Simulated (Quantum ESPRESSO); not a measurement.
# The valence band of La2AlCo2C as photoemission sees it, part 5 of 6

Wanted: projected DOS of La2AlCo2C, weighted into photoemission and X-ray emission spectra, at several levels of theory. Spin–orbit coupling is left out of the bands throughout.

Quantum ESPRESSO 7.5; DFT, PBE, plane waves, ultrasoft GBRV pseudopotentials, scalar-relativistic.

So far. Step 2 (The base run: self-consistent run): The run ends at a pressure of -1.07 GPa, with forces up to 0.45 eV/Å. Step 4 (Projected DOS and spectra): At the Fermi level the DOS is 3.93 states/eV a cell, and on the broadened curves Co 3d holds 40 % of the total there.

**6. Antiparallel moments: self-consistent run**

The spectrum can hang on the magnetic order, so an antiparallel start is tried.

File scf.in:

```
&control
  calculation = 'scf'
  prefix = 'pes'
  outdir = './tmp'
  pseudo_dir = './pp'
  tprnfor = .true.
  tstress = .true.
/
&system
  ibrav = 0
  nat = 6
  ntyp = 5
  ecutwfc = 40.0
  ecutrho = 200.0
  occupations = 'smearing'
  nbnd = 49
  smearing = 'fd'
  degauss = 0.00367
  nspin = 2
  starting_magnetization(2) = 0.118
  starting_magnetization(3) = -0.118
/
&electrons
  conv_thr = 3.6e-08
  mixing_beta = 0.3
  electron_maxstep = 120
/
ATOMIC_SPECIES
La 138.9055 la_pbe_v1.uspp.F.UPF
Co 58.9332 co_pbe_v1.2.uspp.F.UPF
Co1 58.9332 co_pbe_v1.2.uspp.F.UPF
Al 26.9815 al_pbe_v1.uspp.F.UPF
C 12.0110 c_pbe_v1.2.uspp.F.UPF
CELL_PARAMETERS angstrom
 -2.092050000 3.058050000 4.545500000
 2.092050000 -3.058050000 4.545500000
 2.092050000 3.058050000 -4.545500000
ATOMIC_POSITIONS crystal
La 0.810770000 0.310770000 0.500000000
La 0.189230000 0.689230000 0.500000000
Co 0.706680000 0.000000000 0.706680000
Co1 0.293320000 0.000000000 0.293320000
Al 0.500000000 0.500000000 0.000000000
C 0.000000000 0.000000000 0.000000000
K_POINTS automatic
10 10 10 0 0 0
```

Run with:

```bash
$ OMP_NUM_THREADS=1 mpirun -n 4 pw.x -nk 4 -in scf.in > scf.out
```

The program printed:

```text
[banner, memory and clock lines left out]
Program PWSCF v.7.5 starts

          URL

     Message from routine setup:
     using ibrav=0 with symmetry is DISCOURAGED, use correct ibrav instead

     G-vector sticks info

     bravais-lattice index     =            0
     lattice parameter (alat)  =      11.0819  a.u.
     unit-cell volume          =     784.9733 (a.u.)^3
     number of atoms/cell      =            6
     number of atomic types    =            5
     number of electrons       =        63.00
     number of Kohn-Sham states=           49
     kinetic-energy cutoff     =      40.0000  Ry
     charge density cutoff     =     200.0000  Ry
     scf convergence threshold =      3.6E-08
     mixing beta               =       0.3000
     number of iterations used =            8  plain     mixing
     Exchange-correlation= SLA  PW   PBE  PBE
                           (   1   4   3   4   0   0   0)

     celldm(1)=  11.081905  celldm(2)=   0.000000  celldm(3)=   0.000000
     celldm(4)=   0.000000  celldm(5)=   0.000000  celldm(6)=   0.000000

     crystal axes: (cart. coord. in units of alat)
               a(1) = (  -0.356744   0.521470   0.775115 )
               a(2) = (   0.356744  -0.521470   0.775115 )
               a(3) = (   0.356744   0.521470  -0.775115 )

     reciprocal axes: (cart. coord. in units 2 pi/alat)
               b(1) = ( -0.000000  0.958829  0.645066 )
               b(2) = (  1.401566  0.000000  0.645066 )
               b(3) = (  1.401566  0.958829  0.000000 )

     PseudoPot. # 1 for La read from file:
     ./pp/la_pbe_v1.uspp.F.UPF
     Pseudo is Ultrasoft + core correction, Zval = 11.0
     Generated by new atomic code, or converted to UPF format
     Using radial grid of  995 points,  8 beta functions with:
                l(1) =   0
                l(2) =   0
                l(3) =   1
                l(4) =   1
                l(5) =   2
                l(6) =   2
                l(7) =   3
                l(8) =   3
     Q(r) pseudized with  8 coefficients,  rinner =    1.700   1.700   1.700
                                                       1.700   1.700   1.700
                                                       1.700

     PseudoPot. # 2 for Co read from file:
     ./pp/co_pbe_v1.2.uspp.F.UPF
     Pseudo is Ultrasoft + core correction, Zval = 17.0
     Generated by new atomic code, or converted to UPF format
     Using radial grid of  863 points,  6 beta functions with:
                l(1) =   0
                l(2) =   0
                l(3) =   1
                l(4) =   1
                l(5) =   2
                l(6) =   2
     Q(r) pseudized with  8 coefficients,  rinner =    1.200   1.200   1.200
                                                       1.200   1.200

     PseudoPot. # 3 for Co read from file:
     ./pp/co_pbe_v1.2.uspp.F.UPF
     Pseudo is Ultrasoft + core correction, Zval = 17.0
     Generated by new atomic code, or converted to UPF format
     Using radial grid of  863 points,  6 beta functions with:
                l(1) =   0
                l(2) =   0
[...]
l(6) =   2
     Q(r) pseudized with  8 coefficients,  rinner =    1.200   1.200   1.200
                                                       1.200   1.200

     PseudoPot. # 4 for Al read from file:
     ./pp/al_pbe_v1.uspp.F.UPF
     Pseudo is Ultrasoft + core correction, Zval =  3.0
     Generated by new atomic code, or converted to UPF format
     Using radial grid of  893 points,  3 beta functions with:
                l(1) =   0
                l(2) =   1
                l(3) =   2
     Q(r) pseudized with  8 coefficients,  rinner =    0.900   0.900   0.900
                                                       0.900   0.900

     PseudoPot. # 5 for C  read from file:
     ./pp/c_pbe_v1.2.uspp.F.UPF
     Pseudo is Ultrasoft + core correction, Zval =  4.0
     Generated by new atomic code, or converted to UPF format
     Using radial grid of  721 points,  4 beta functions with:
                l(1) =   0
                l(2) =   0
                l(3) =   1
                l(4) =   1
     Q(r) pseudized with  8 coefficients,  rinner =    1.100   1.100   1.100

     atomic species   valence    mass     pseudopotential
     La               11.00   138.90550     La( 1.00)
     Co               17.00    58.93320     Co( 1.00)
     Co1              17.00    58.93320     Co( 1.00)
     Al                3.00    26.98150     Al( 1.00)
     C                 4.00    12.01100     C ( 1.00)

     Starting magnetic structure
     atomic species   magnetization
     La              0.000
     Co              0.118
     Co1            -0.118
     Al              0.000
     C               0.000

      4 Sym. Ops. (no inversion) found

   Cartesian axes

     site n.     atom                  positions (alat units)
         1        La     tau(   1) = (   0.0000000   0.5214697   0.4817650  )
         2        La     tau(   2) = (   0.3567439   0.0000000   0.2933500  )
         3        Co     tau(   3) = (   0.0000000   0.7370244  -0.0000000  )
         4        Co1    tau(   4) = (  -0.0000000   0.3059150   0.0000000  )
         5        Al     tau(   5) = (   0.0000000   0.0000000   0.7751150  )
         6        C      tau(   6) = (   0.0000000   0.0000000   0.0000000  )

     number of k points=   171  Fermi-Dirac smearing, width (Ry)=  0.0037

     Number of k-points >= 100: set verbosity='high' to print them.

     Dense  grid:    37429 G-vectors     FFT dimensions: (  50,  50,  50)

     Smooth grid:    26843 G-vectors     FFT dimensions: (  45,  45,  45)

     Check: negative core charge=   -0.000017
     Generating pointlists ...
     new r_m :   0.1905 (alat units)  2.1113 (a.u.) for type    1
     new r_m :   0.1262 (alat units)  1.3984 (a.u.) for type    2
     new r_m :   0.1262 (alat units)  1.3984 (a.u.) for type    3
     new r_m :   0.1719 (alat units)  1.9054 (a.u.) for type    4
     new r_m :   0.1262 (alat units)  1.3984 (a.u.) for type    5

     Initial potential from superposition of free atoms

     starting charge      60.9333, renormalised to      63.0000

     negative rho (up, down):  7.235E-02 7.235E-02
     Starting wfcs are   74 randomized atomic wfcs

     per-process dynamical memory:   289.7 Mb

     Self-consistent Calculation

     iteration #  1     ecut=    40.00 Ry     beta= 0.30
     Davidson diagonalization with overlap
     ethr =  1.00E-02,  avg # of iterations =  2.2

     negative rho (up, down):  4.591E-02 4.591E-02

[...]
Davidson diagonalization with overlap
     ethr =  1.56E-04,  avg # of iterations =  2.1

     negative rho (up, down):  5.162E-02 5.161E-02

     total energy              =    -820.43640882 Ry
     estimated scf accuracy    <       0.12099705 Ry

     total magnetization       =     0.00 Bohr mag/cell
     absolute magnetization    =     0.91 Bohr mag/cell

     iteration # 12     ecut=    40.00 Ry     beta= 0.30
     Davidson diagonalization with overlap
     ethr =  1.56E-04,  avg # of iterations =  2.0

     negative rho (up, down):  5.103E-02 5.103E-02

     total energy              =    -820.46205603 Ry
     estimated scf accuracy    <       0.18385744 Ry

     total magnetization       =     0.00 Bohr mag/cell
     absolute magnetization    =     1.06 Bohr mag/cell

     iteration # 13     ecut=    40.00 Ry     beta= 0.30
     Davidson diagonalization with overlap
     ethr =  1.56E-04,  avg # of iterations =  1.0

     negative rho (up, down):  5.081E-02 5.081E-02

     total energy              =    -820.45678995 Ry
     estimated scf accuracy    <       0.08657353 Ry

     total magnetization       =    -0.00 Bohr mag/cell
     absolute magnetization    =     0.69 Bohr mag/cell

     iteration # 14     ecut=    40.00 Ry     beta= 0.30
     Davidson diagonalization with overlap
     ethr =  1.37E-04,  avg # of iterations =  1.0

     negative rho (up, down):  5.077E-02 5.077E-02

     total energy              =    -820.45981774 Ry
     estimated scf accuracy    <       0.00370987 Ry

     total magnetization       =     0.00 Bohr mag/cell
     absolute magnetization    =     0.51 Bohr mag/cell

     iteration # 15     ecut=    40.00 Ry     beta= 0.30
     Davidson diagonalization with overlap
     ethr =  5.89E-06,  avg # of iterations =  7.8

     negative rho (up, down):  5.049E-02 5.050E-02

     total energy              =    -820.46035052 Ry
     estimated scf accuracy    <       0.00027491 Ry

     total magnetization       =     0.00 Bohr mag/cell
     absolute magnetization    =     0.38 Bohr mag/cell

     iteration # 16     ecut=    40.00 Ry     beta= 0.30
     Davidson diagonalization with overlap
     ethr =  4.36E-07,  avg # of iterations =  5.5

[...]
total energy              =    -820.46070851 Ry
     estimated scf accuracy    <       0.00043242 Ry

     total magnetization       =     0.00 Bohr mag/cell
     absolute magnetization    =     0.19 Bohr mag/cell

     iteration # 17     ecut=    40.00 Ry     beta= 0.30
     Davidson diagonalization with overlap
     ethr =  4.36E-07,  avg # of iterations =  2.8

[...]
total energy              =    -820.46080323 Ry
     estimated scf accuracy    <       0.00025871 Ry

     total magnetization       =     0.00 Bohr mag/cell
     absolute magnetization    =     0.08 Bohr mag/cell

     iteration # 18     ecut=    40.00 Ry     beta= 0.30
     Davidson diagonalization with overlap
     ethr =  4.11E-07,  avg # of iterations =  1.0

[...]
total energy              =    -820.46081638 Ry
     estimated scf accuracy    <       0.00000752 Ry

     total magnetization       =     0.00 Bohr mag/cell
     absolute magnetization    =     0.08 Bohr mag/cell

     iteration # 19     ecut=    40.00 Ry     beta= 0.30
     Davidson diagonalization with overlap
     ethr =  1.19E-08,  avg # of iterations =  5.1

     negative rho (up, down):  4.990E-02 4.990E-02

     total energy              =    -820.46083211 Ry
     estimated scf accuracy    <       0.00008847 Ry

     total magnetization       =     0.00 Bohr mag/cell
     absolute magnetization    =     0.03 Bohr mag/cell

     iteration # 20     ecut=    40.00 Ry     beta= 0.30
     Davidson diagonalization with overlap
     ethr =  1.19E-08,  avg # of iterations =  4.1

     negative rho (up, down):  4.992E-02 4.992E-02

     total energy              =    -820.46084403 Ry
     estimated scf accuracy    <       0.00000203 Ry

     total magnetization       =     0.00 Bohr mag/cell
     absolute magnetization    =     0.01 Bohr mag/cell

     iteration # 21     ecut=    40.00 Ry     beta= 0.30
     Davidson diagonalization with overlap
     ethr =  3.22E-09,  avg # of iterations =  2.0

     negative rho (up, down):  4.992E-02 4.992E-02

     total energy              =    -820.46084437 Ry
     estimated scf accuracy    <       0.00000179 Ry

     total magnetization       =     0.00 Bohr mag/cell
     absolute magnetization    =     0.01 Bohr mag/cell

     iteration # 22     ecut=    40.00 Ry     beta= 0.30
     Davidson diagonalization with overlap
     ethr =  2.83E-09,  avg # of iterations =  1.5

     negative rho (up, down):  4.994E-02 4.994E-02

     total energy              =    -820.46084491 Ry
     estimated scf accuracy    <       0.00000016 Ry

     total magnetization       =     0.00 Bohr mag/cell
     absolute magnetization    =     0.01 Bohr mag/cell

     iteration # 23     ecut=    40.00 Ry     beta= 0.30
     Davidson diagonalization with overlap
     ethr =  2.60E-10,  avg # of iterations =  4.1

     negative rho (up, down):  4.995E-02 4.995E-02

     total energy              =    -820.46084511 Ry
     estimated scf accuracy    <       0.00000004 Ry

     total magnetization       =     0.00 Bohr mag/cell
     absolute magnetization    =     0.01 Bohr mag/cell

     iteration # 24     ecut=    40.00 Ry     beta= 0.30
     Davidson diagonalization with overlap
     ethr =  6.88E-11,  avg # of iterations =  3.9

     negative rho (up, down):  4.996E-02 4.995E-02

     Magnetic moment per site  (integrated on atomic sphere of radius R)
     atom   1 (R=0.191)  charge=  7.3222  magn= -0.0000
     atom   2 (R=0.191)  charge=  7.3222  magn= -0.0000
     atom   3 (R=0.126)  charge= 13.8021  magn=  0.0007
     atom   4 (R=0.126)  charge= 13.8020  magn= -0.0005
     atom   5 (R=0.172)  charge=  1.1134  magn= -0.0000
     atom   6 (R=0.126)  charge=  2.4838  magn= -0.0000

     End of self-consistent calculation

     Number of k-points >= 100: set verbosity='high' to print the bands.

     the Fermi energy is    12.1683 ev

!    total energy              =    -820.46084520 Ry
     estimated scf accuracy    <       0.00000002 Ry
     smearing contrib. (-TS)   =      -0.00240990 Ry
     internal energy E=F+TS    =    -820.45843530 Ry

     The total energy is F=E-TS. E is the sum of the following terms:
     one-electron contribution =    -540.07020447 Ry
     hartree contribution      =     299.51609460 Ry
     xc contribution           =    -171.64935836 Ry
     ewald contribution        =    -408.25496707 Ry

     total magnetization       =     0.00 Bohr mag/cell
     absolute magnetization    =     0.00 Bohr mag/cell

     convergence has been achieved in  24 iterations

     negative rho (up, down):  4.996E-02 4.995E-02

     Forces acting on atoms (cartesian axes, Ry/au):

     atom    1 type  1   force =    -0.00000000    0.00000100   -0.00334949
     atom    2 type  1   force =     0.00000000    0.00000100    0.00334949
     atom    3 type  2   force =     0.00000000    0.01743008    0.00000000
     atom    4 type  3   force =    -0.00000000   -0.01743580   -0.00000000
     atom    5 type  4   force =    -0.00000000    0.00000163    0.00000000
     atom    6 type  5   force =    -0.00000000    0.00000208   -0.00000000

     Total force =     0.025105     Total SCF correction =     0.000626

     Computing stress (Cartesian axis) and pressure

     negative rho (up, down):  4.996E-02 4.995E-02
          total   stress  (Ry/bohr**3)                   (kbar)     P=      -10.56
  -0.00000907   0.00000000   0.00000000           -1.33        0.00        0.00
   0.00000000  -0.00014954   0.00000000            0.00      -22.00        0.00
   0.00000000   0.00000000  -0.00005673            0.00        0.00       -8.34

     XML data file, charge density, pseudopotentials, collected wavefunctions

                                        0.00s GPU  (    8183 calls)
```

It took 14 min on 4 MPI ranks of Arm Neoverse V1, shared host; 57 min of CPU time.

Numbers from this step:

```
pressure     : -1.056 GPa
site moments : 0, 0, 7.00e-4, -5.00e-4, 0, 0 μB
```

The run ends at a pressure of -1.06 GPa, with forces up to 0.45 eV/Å.

[end of part 5 of 6]

[Logs are printed without paths, hosts, clocks, repeated set-up lines and the standing remarks that a program may print on its own settings, such as how far it seeks lower states.]

[Hosts, paths, dates, database ids (printed as entryN), source tags and the programs' standing remarks are cut or masked in the printed files.]

[Maps of the electrostatic potential energy from the unnamed code leave out the sawtooth potential of an applied field or a dipole correction, so their vacuum need not be flat; work functions include it.]

[Peak lists hold at most the 14 tallest peaks of each spectrum; further lines can be left out.]
